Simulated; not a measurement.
# SiC (model cell, started as layered BN type): from the cell to its phonons

Wanted: vibrations and spectra of SiC (model cell, started as layered BN type); the cell is already relaxed. After the zone centre comes a 3×3×2 q mesh on a 15×15×8 k mesh.

Program: an electronic-structure code. Level of theory: DFT PBEsol, scalar-relativistic, plane waves, PAW. Results are calculated unless marked as measured.

The structure was built from a prototype and need not be the compound's stable phase.

### 1. Set-up

Symmetry: P6_3/mmc, No. 194, hexagonal system. Conventional cell: a = 3.168 Å, b = 3.168 Å, c = 4.686 Å, α = 90.00°, β = 90.00°, γ = 120.00°. Nearest to Si lie 3 C at 1.83 Å. C has 3 Si at 1.83 Å nearest. Farther neighbours are not listed.

As a file:

```cif
data_structure
_symmetry_space_group_name_H-M 'P6_3/mmc'
_symmetry_Int_Tables_number 194
_cell_length_a 3.1678
_cell_length_b 3.1678
_cell_length_c 4.6860
_cell_angle_alpha 90.000
_cell_angle_beta 90.000
_cell_angle_gamma 120.000
_cell_volume 40.72
loop_
_atom_site_label
_atom_site_type_symbol
_atom_site_symmetry_multiplicity
_atom_site_Wyckoff_symbol
_atom_site_fract_x
_atom_site_fract_y
_atom_site_fract_z
_atom_site_occupancy
Si1 Si 2 c 0.33333 0.66667 0.25000 1
C1 C 2 d 0.66667 0.33333 0.25000 1
```

### 2. Zone-centre response

The cell comes from relaxations at this level that are not shown. The zone centre comes first: it holds the modes that light can see, as far as symmetry allows. No field response is asked, since the mesh shows no gap.

File input.yaml:

```yaml
crystal:
  lattice:
    - [3.1677838643, 0.0, 0.0]
    - [-1.5838919322, 2.7433813001, 0.0]
    - [0.0, 0.0, 4.6859849543]
  atoms:
    - { symbol: Si, position: [0.3333333333, 0.6666666667, 0.25] }
    - { symbol: Si, position: [0.6666666667, 0.3333333333, 0.75] }
    - { symbol: C, position: [0.6666666667, 0.3333333333, 0.25] }
    - { symbol: C, position: [0.3333333333, 0.6666666667, 0.75] }
kpoints:
  mp_grid: { grid: [15, 15, 8] }
hamiltonian:
  xc: pbesol
scf:
  occupations: { method: methfessel_paxton, width: 0.15 }
output:
  eigenvalues: true
phonons:
  method: dfpt
```

Run with:

```bash
$ dft run input.yaml --threads 4 --pin off --max-ram 7168MiB --backend cpu --events-out ev --progress --plain --runs-dir out
```

Numbers of over 12 decimals in the logs are rounded to 6 here.

The program printed:

```text
zone centre: on kpoints.mp_grid the ground state, and the responses unless they are solved on pairs of k-points, stand on 320 of the mesh's 1800 k-points, reduced under 4 symmetry operations, with k and −k counted as one. Each operation leaves every solved displacement unchanged or reverses it
Engine: dft, x86_64-unknown-linux-gnu
Pseudopotentials: kind: paw
Pseudopotential: Si, paw, valence charge 4, recommended cutoff 420 eV (normal), Si.paw
Pseudopotential: C, paw, valence charge 4, recommended cutoff 420 eV (normal), C.paw
Functional definition: PBEsol
  exchange = pbesol_x
  correlation = pbesol_c
Crystal: 4 atoms, lattice volume = 40.723 Å³
Basis set: ecut = 420 eV, 795 PW (Γ), exchange–correlation on 48×48×64 points (8 copies of the dense FFT grid, shifted against one another)
Bands: 12, of which v1, the nominal top of the filled ones, is band 8 counted from 1 (7 counted from 0)
Symmetry: 24 space group operations
k-points: 320 of 1800 (irreducible under 4 space group operations, time reversal used)
Non-local potential: Si, projectors of the file, l = 0: 2, l = 1: 2, l = 2: 2
Non-local potential: C, projectors of the file, l = 0: 2, l = 1: 2, l = 2: 1
PAW form: soft (Blöchl's): semilocal exchange-correlation on the pseudo side does not see the compensation charge
PAW frozen core: Si, regenerated for the run's functional, and the local potential with it (the file was generated under x = pbe(κ = 0.804, μ = 0.219515), c = pbe(β = 0.066725))
PAW frozen core: C, regenerated for the run's functional, and the local potential with it (the file was generated under x = pbe(κ = 0.804, μ = 0.219515), c = pbe(β = 0.066725))
PAW one-centre angular grid: Si, 110 points (default); XC on 64 Gauss nodes
PAW one-centre angular grid: C, 110 points (default); XC on 64 Gauss nodes
Initial density: superposition of atomic densities (neutral atoms: chi_scale 0, normalization atom), corrected by the library's trained network
Initial wavefunctions: pseudopotential atomic-orbital guess
Functional: x = pbesol(κ = 0.804, μ = 0.123457), c = pbesol(β = 0.046)
SCF iter   1: F=—  HF=-1735.636604 eV  |F-HF|=—  |Δ(HF+E_count)|=         —  Δρ=3.92e-3  dr2=6.78e-3  ethr=1.77e-3  ⟨swp⟩=5.2  Hψ=24823  notcnv=0
preconditioner: auto → none  [metal: Δε(μ)=0.052 eV  Ē_g=11.513 eV  σ=0.150 eV  W_gap=0.29  n_scr=8 (ndim 8)  ℏωp=23.3 eV  f_vac=0.000  D(μ)=0.20/eV (n_scr^D=0)  sad-step TF]
SCF iter   2: F=—  HF=-1735.635732 eV  |F-HF|=—  |Δ(HF+E_count)|=   8.72e-4  S|Δr|=    0.00e0  Δρ=1.75e-3  dr2=1.34e-3  ethr=4.24e-5  ⟨swp⟩=1.3  Hψ=6983  notcnv=0
SCF iter   3: F=—  HF=-1735.635533 eV  |F-HF|=—  |Δ(HF+E_count)|=   1.99e-4  S|Δr|=    0.00e0  Δρ=4.34e-4  dr2=8.53e-5  ethr=8.35e-6  ⟨swp⟩=2.0  Hψ=6358  notcnv=0
SCF iter   4: F=—  HF=-1735.635522 eV  |F-HF|=—  |Δ(HF+E_count)|=   1.10e-5  S|Δr|=    0.00e0  Δρ=7.01e-5  dr2=9.22e-7  ethr=5.33e-7  ⟨swp⟩=2.3  Hψ=5980  notcnv=0
SCF iter   5: F=—  HF=-1735.635523 eV  |F-HF|=—  |Δ(HF+E_count)|=   1.09e-6  S|Δr|=    0.00e0  Δρ=8.39e-6  dr2=1.95e-8  ethr=5.76e-9  ⟨swp⟩=2.5  Hψ=6130  notcnv=0
SCF iter   6: F=—  HF=-1735.635523 eV  |F-HF|=—  |Δ(HF+E_count)|=   3.67e-9  S|Δr|=    0.00e0  Δρ=2.98e-6  dr2=2.44e-9  ethr=1.22e-10  ⟨swp⟩=2.0  Hψ=5809  notcnv=0
SCF iter   7: F=—  HF=-1735.635523 eV  |F-HF|=—  |Δ(HF+E_count)|=  3.82e-10  S|Δr|=    0.00e0  Δρ=1.62e-7  dr2=1.21e-11  ethr=1.53e-11  ⟨swp⟩=2.9  Hψ=7098  notcnv=0
SCF iter   8: F=-1735.635523 eV  HF=-1735.635523 eV  |F-HF|=4.55e-13  |Δ(HF+E_count)|=  2.05e-12  S|Δr|=    0.00e0  Δρ=2.20e-8  dr2=1.75e-13  ethr=1.00e-12  ⟨swp⟩=5.2  Hψ=15113  notcnv=0
SCF 1 converged in 8 iterations: F = -1735.635523 eV  dr2 = 1.75e-13
  greatest PAW one-centre occupation: 0.649 electrons in one spin orbital (limit 2), on the C atom at site 3 (counted from 0), in its partial waves of l = 0
DFPT response loops at Γ: preconditioner auto → Kerker (q_TF=auto, 2.335 Å⁻¹) (partly filled bands, converged f_vac=0.000); β = 1.00, the filter's whole step (`scf.mixing.beta` (0.50) is not read by the response loops under this deck's `scf.mixing.preconditioner`; to damp them name `kerker` or `kerker_dos`, under which they read `scf.mixing.beta`, and type it under 1.00, their step now; both keys bind the ground state too); Broyden in place of MSR1
SCF converged after 8 iterations
Stability not checked: this state was not tested for a lower state beside it, because cold or Methfessel-Paxton smearing, or corrected tetrahedra, fill the levels in a way that the test cannot read (fill_not_monotonic; see scf.lower_state_search)
Free energy (F): -1735.635523 eV
Harris-Foulkes:  -1735.635523 eV  (|F-HF|=4.55e-13)
Internal energy: -1735.635834 eV  (E = F + TS)
E sigma→0 (E₀):  -1735.635601 eV
Entropy (-TS):   0.000311 eV (0.078 meV/atom)
Fermi energy:    11.720213 eV
--- Per-component energies (eV) ---
  E_band       = 60.879738
  E_kinetic    = 271.678163
  E_local      = -202.956284  (includes V_loc(G=0)·N_el)
  E_nonlocal   = 103.000944
  E_hartree    = 62.999218
  E_xc         = -209.361142
  E_vxc        = -218.489424  (∫ρ·V_xc dr)
  E_paw        = -1188.362712  (= ΣΔE_a)
  E_vpaw       = -18.352131  (= ΣTr[D̂ρ^β])
  E_aug_tail   = 0.000028  (compensation charges beyond the density's cutoff)
  E_ewald      = -572.739373
  E_core_change = 0.105322  (= ΣΔE_core)
  E_smearing   = 0.000311  (= −TS)
  E_closure    = 0.000000  (closes the sum)
  Σ components = -1735.635523   (vs F -1735.635523, Δ=0.00e0)
--- Band table (eV; the first three rows and the last of 320) ---
  k-point 0: bands = [... 4 lower, 7.3276, 9.0085, 9.0085, 12.3537, 12.8073, 15.5120, 15.5120, 16.1630]
  k-point 1: bands = [... 4 lower, 7.3822, 8.9340, 8.9340, 11.7915, 12.9036, 15.5221, 15.5221, 16.5249]
  k-point 2: bands = [... 4 lower, 7.5412, 8.7271, 8.7271, 10.4918, 13.1942, 15.5963, 15.5963, 16.3771]
  k-point 319: bands = [... 4 lower, 5.0457, 5.0457, 9.3260, 9.3260, 14.3210, 14.3210, 16.2045, 16.2045]
--- Phonons (Γ-DFPT): 4 representative perturbations + reference, on 320 of 1800 k-points (Σ response iterations 12) ---
  k mesh reduced under 4 symmetry operations, with k and −k counted as one. Each operation leaves every solved displacement unchanged or reverses it
  ASR residual: 2.456e-5 → 0.000e0 eV/Å²; symmetrization residual: 3.230e-7 eV/Å²
  ASR residual per site (eV/Å²): 2.46e-5 2.46e-5 1.68e-5 1.68e-5
  Γ frequencies (cm⁻¹): -592.93 -88.01 0.00 0.00 0.00 212.39 212.39 586.02 916.03 916.03 925.13 925.13
  non-analytic LO–TO correction: not included (Born effective charges unavailable; polar crystals: no LO–TO splitting at Γ)
```

It took 5.8 s on 4 threads of AMD EPYC 9R45 (Zen 5), shared host; peak memory 0.85 GiB.

Numbers from this step:

```yaml
volume_per_atom: 10.18 Å³
gap_on_the_k_mesh: 0 eV
sum_rule_residual_before_enforcement: 2.46e-5 eV/Å²
point_group: 6/mmm
highest_optical_mode_at_the_zone_centre_no_lo_to_term: 925.1 cm⁻¹
lowest_optical_zone_centre_mode: -592.9 cm⁻¹
```

Patterns of degenerate modes are one choice out of their space. The modes at Γ (shares of kinetic energy by element, %) (negative means imaginary):

```tsv
mode	frequency (cm⁻¹)	symmetry	Si %	C %
1	-592.9	A2u	30	70
2	-88.0	B1g	91	9
3	0.0	acoustic	70	30
4	0.0	acoustic	70	30
5	0.0	acoustic	70	30
6	212.4	E2g	74	26
7	212.4	E2g	74	26
8	586.0	B1g	9	91
9	916.0	E1u	30	70
10	916.0	E1u	30	70
11	925.1	E2g	26	74
12	925.1	E2g	26	74
```

Displacements in mode 1 (-592.9 cm⁻¹), the largest set to 1:
```
Si1  0.00  0.00 -0.43
Si2  0.00  0.00 -0.43
C3   0.00  0.00  1.00
C4   0.00  0.00  1.00
```

Displacements in mode 11 (925.1 cm⁻¹), the largest set to 1:
```
Si1  0.00 -0.39  0.00
Si2  0.00  0.39  0.00
C3   0.00  1.00  0.00
C4   0.00 -1.00  0.00
```

Before it was imposed, the acoustic sum rule was missed by 2.5e-5 eV/Å². Small misses are needed for a sound result but don't prove that mesh and cutoff are converged. The lowest optical mode is imaginary, 592.9i cm⁻¹, so the energy falls along it.

### 3. Phonons on a q mesh

Stability and thermal properties need the whole zone. Linear response on a 3×3×2 q mesh gives force constants as far as a supercell of that size would.

input.yaml, as its differences from that of step 2:

```diff
@@ -20 +20,9 @@
   method: dfpt
+  qmesh: [3, 3, 2]
+  temperatures: { t_max: 1000, t_step: 50 }
+  qpath:
+    path:
+      - [[0.0, 0.0, 0.0], [0.5, 0.0, 0.0], [0.33333333, 0.33333333, 0.0], [0.0, 0.0, 0.0], [0.0, 0.0, 0.5], [0.5, 0.0, 0.5], [0.33333333, 0.33333333, 0.5], [0.0, 0.0, 0.5]]
+      - [[0.5, 0.0, 0.5], [0.5, 0.0, 0.0]]
+      - [[0.33333333, 0.33333333, 0.5], [0.33333333, 0.33333333, 0.0]]
+    npoints: 10
```

The program printed:

```text
Warning: phonons: the dynamical matrix that this run interpolates holds no multipole term above the dipole-dipole one, and a site of this crystal is no centre of inversion, so its interpolated transverse optical and acoustic branches and sound speeds can stay off near Gamma, and the density of states and the thermodynamics with them. What a run solves at a wave vector of phonons.qpoints, Gamma apart, where the deck admits one, is free of this, and under fd what a larger phonons.supercell samples
[...]
Crystal: 4 atoms, lattice volume = 40.723 Å³
Basis set: ecut = 420 eV, 795 PW (Γ), exchange–correlation on 48×48×64 points (8 copies of the dense FFT grid, shifted against one another)
Bands: 12, of which v1, the nominal top of the filled ones, is band 8 counted from 1 (7 counted from 0)
Symmetry: 24 space group operations
k-points: 135 of 1800
[...]
SCF iter   1: F=—  HF=-1735.636613 eV  |F-HF|=—  |Δ(HF+E_count)|=         —  Δρ=3.92e-3  dr2=6.78e-3  ethr=1.77e-3  ⟨swp⟩=5.1  Hψ=10459  notcnv=0
[...]
SCF iter   8: F=-1735.635523 eV  HF=-1735.635523 eV  |F-HF|=6.82e-13  |Δ(HF+E_count)|=  1.82e-12  S|Δr|=    0.00e0  Δρ=2.20e-8  dr2=1.78e-13  ethr=1.00e-12  ⟨swp⟩=5.2  Hψ=6374  notcnv=0
SCF 1 converged in 8 iterations: F = -1735.635523 eV  dr2 = 1.78e-13
[...]
iter 1 solved again at ethr=4.42e-8 eV; its pass at ethr=3.10e-3 eV (dr2=7.08e-6 eV) is discarded
SCF iter   1: F=—  HF=-1735.635523 eV  |F-HF|=—  |Δ(HF+E_count)|=         —  Δρ=2.94e-7  dr2=1.59e-11  ethr=4.42e-8  ⟨swp⟩=3.1  Hψ=15473  notcnv=0
eigensolver tolerance schedule: the retry pair's looser diagonalisation over-reported the residual by 445744.86 of it (diagonalisation noise at an unbounded share of the residual, at the tolerance the schedule requests for it); recorded, not acted on — ethr = c·dr2/N_el stays at c = 1.0e-1
[...]
SCF iter   2: F=—  HF=-1735.635523 eV  |F-HF|=—  |Δ(HF+E_count)|=   1.10e-7  S|Δr|=    0.00e0  Δρ=1.44e-7  dr2=4.82e-12  ethr=1.00e-12  ⟨swp⟩=2.4  Hψ=8088  notcnv=0
SCF iter   3: F=-1735.635523 eV  HF=-1735.635523 eV  |F-HF|=4.55e-13  |Δ(HF+E_count)|=  2.27e-12  S|Δr|=    0.00e0  Δρ=9.41e-8  dr2=1.62e-12  ethr=1.00e-12  ⟨swp⟩=1.0  Hψ=3780  notcnv=0
SCF 2 converged in 3 iterations: F = -1735.635523 eV  dr2 = 1.62e-12
phonons: the bands overlap, so this run is a metal and interpolates without the dipole-dipole term. If the crystal is really an insulator or semiconductor, its LO-TO splitting is missing
NSCF: frozen V_eff on 135 k-points
WARN: eigensolver did not converge in 13 slots of this pass, the one above among them; of largest residual over every band (k=31): 1 band(s) unlocked (lowest unlocked band 11, counted from 0; max residual 4.65e-4 eV among the unlocked bands, 4.65e-4 eV over every band); of lowest unlocked band (k=12): band 11
[...]
DFPT response loops at q = (0, 0, 0) (fractional): preconditioner auto → Kerker (q_TF=auto, 2.335 Å⁻¹) (partly filled bands, converged f_vac=0.000); β = 1.00, the filter's whole step (`scf.mixing.beta` (0.50) is not read by the response loops under this deck's `scf.mixing.preconditioner`; to damp them name `kerker` or `kerker_dos`, under which they read `scf.mixing.beta`, and type it under 1.00, their step now; both keys bind the ground state too); Broyden in place of MSR1
[...]
SCF converged after 8 iterations
[...]
Free energy (F): -1735.635523 eV
[...]
Internal energy: -1735.635834 eV  (E = F + TS)
E sigma→0 (E₀):  -1735.635601 eV
Entropy (-TS):   0.000311 eV (0.078 meV/atom)
Fermi energy:    11.720213 eV
[...]
--- Band table (eV; the first three rows and the last of 135) ---
  k-point 0: bands = [... 4 lower, 7.3276, 9.0085, 9.0085, 12.3537, 12.8073, 15.5120, 15.5120, 16.1630]
  k-point 1: bands = [... 4 lower, 7.3822, 8.9340, 8.9340, 11.7915, 12.9036, 15.5221, 15.5221, 16.5249]
  k-point 2: bands = [... 4 lower, 7.5412, 8.7271, 8.7271, 10.4918, 13.1942, 15.5963, 15.5963, 16.3771]
  k-point 134: bands = [... 4 lower, 3.7590, 3.7590, 9.9633, 9.9633, 14.0143, 14.0143, 17.0232, 17.0232]
--- Phonons (Γ-DFPT): 4 representative perturbations + reference (Σ response iterations 12) ---
  ASR residual: 2.513e-5 → 0.000e0 eV/Å²; symmetrization residual: 3.006e-7 eV/Å²
  ASR residual per site (eV/Å²): 2.51e-5 2.51e-5 1.65e-5 1.65e-5
[...]
--- Phonons (arbitrary-q DFPT): 6 irreducible q on the 3×3×2 mesh ---
  q = [0.0000, 0.0000, 0.0000] (star 1, of the zone-centre solve; hermiticity 2.21e-8, symmetrization 9.88e-12): -592.93 -88.01 -0.00 0.00 0.00 212.39 212.39 586.02 916.03 916.03 925.13 925.13
  q = [0.0000, 0.0000, -0.5000] (star 1, 4 solved perturbations in 910 linear systems a pass and spin channel, the states on 320 of 1800 k-point pairs; hermiticity 2.80e-8, symmetrization 6.67e-9): 148.54 148.54 177.48 177.48 177.48 177.48 543.20 543.20 920.35 920.35 920.35 920.35
  q = [0.0000, 0.3333, 0.0000] (star 6, 6 solved perturbations on 600 of 1800 k-point pairs; hermiticity 1.93e-8, symmetrization 2.28e-11): -477.24 -259.01 211.05 275.55 317.27 468.67 523.01 525.77 883.55 897.58 917.21 971.38
[...]
sum rule: each row above includes the acoustic sum rule's correction from the zone centre's row sums; it moved no ω² by more than (0.61 cm⁻¹)²
  mesh force constants: q→R imaginary residual 1.52e-16; ASR residual 2.513e-5 → 0.000e0 eV/Å²; symmetrization residual 2.842e-14 eV/Å²
  interpolated dispersion: 93 rows × 12 modes
  density of states and harmonic sums: on the 24×24×14 q-mesh, interpolated from the force constants of a 3×3×2 supercell (no non-analytic term)
  largest difference from the sums on the solved wave vectors: F 8.23e-2 eV, S 1.22e-4 and C_V 3.96e-5 eV/K
  zero-point energy: 0.370360 eV/cell   skipped modes (ω ≤ 0): 749, of them read as no rigid motion or as one in doubt: 746 (1.627e0 modes/cell left out, lowest -592.93 cm⁻¹)   left out of the sums: 1.36e-1 of the cell's modes: C_V's classical limit lies that fraction below 3 k_B per atom; for a crystal, a wire or a layer, F and S can be off by more, and a phonons.interpolated_qmesh denser along its periods is the remedy for the sampling
```

Run time: 40 s. Hardware: 4 threads; peak memory 1 GiB; 2.5 min of CPU time.

Numbers from this step:

| Item | Value |
| --- | --- |
| sum-rule residual before enforcement | 2.51e-5 eV/Å² |
| lowest frequency on the path | -592.9 cm⁻¹ |
| highest frequency on the path or at a solved wavevector | 973 cm⁻¹ |
| lowest mode on the q mesh (acoustic modes at Γ apart) | -592.9 cm⁻¹ |

(Continued in part 2 of 2.)

[Logs are printed without paths, hosts, clocks, repeated set-up lines and the standing remarks that a program may print on its own settings, such as how far it seeks lower states.]

[Hosts, paths, dates, database ids (printed as entryN), source tags and the programs' standing remarks are cut or masked in the printed files.]
